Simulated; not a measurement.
# Calculated records

```json
{"subject": "A hypothetical structure for LuCo3Os2", "lattice_ang": [[4.8658, 0.0, -0.0], [-2.4329, 4.2139, 0.0], [-0.0, 0.0, 4.1554]], "atoms": [["Os", 0.6667, 0.3333, 0.0], ["Os", 0.3333, 0.6667, 1.0], ["Lu", 0.0, 0.0, 0.0], ["Co", 0.0, 0.5, 0.5], ["Co", 0.5, 0.5, 0.5], ["Co", 0.5, 1.0, 0.5]], "method": "DFT, PBEsol, plane-wave PAW, files of the set soft_1, scalar-relativistic, ferromagnetic start, cell and ions relaxed at zero pressure; PAW set soft_1", "program": "unnamed code", "settings": "cutoff 420 eV, 6×6×7 k-mesh, Fermi-Dirac occupations, smearing width 0.05 eV, collinear spin, PAW set soft 1, starting moments 1 1 0 2 2 2 μB", "cost": "1 run, 69 s in all on 4 threads of Arm Neoverse V1, shared host (the runs of this entry)", "notes": "The run is spin-polarised, with a total moment of 3.88 μB a cell (absolute 4.35). Spin-orbit coupling is left out, which can matter for elements this heavy.", "results": {"space_group_relaxed": "P6/mmm", "conventional_cell": "a = 4.866, b = 4.866, c = 4.155 Å; α = 90.0°, β = 90.0°, γ = 120.0°", "volume_per_atom": "14.20 Å³ (guess 14.50)", "total_moment": "3.88 μB in the cell of 6 atoms"}}
```

[Logs are printed without paths, hosts, clocks, repeated set-up lines and the standing remarks that a program may print on its own settings, such as how far it seeks lower states.]

[Hosts, paths, dates, database ids (printed as entryN), source tags and the programs' standing remarks are cut or masked in the printed files.]
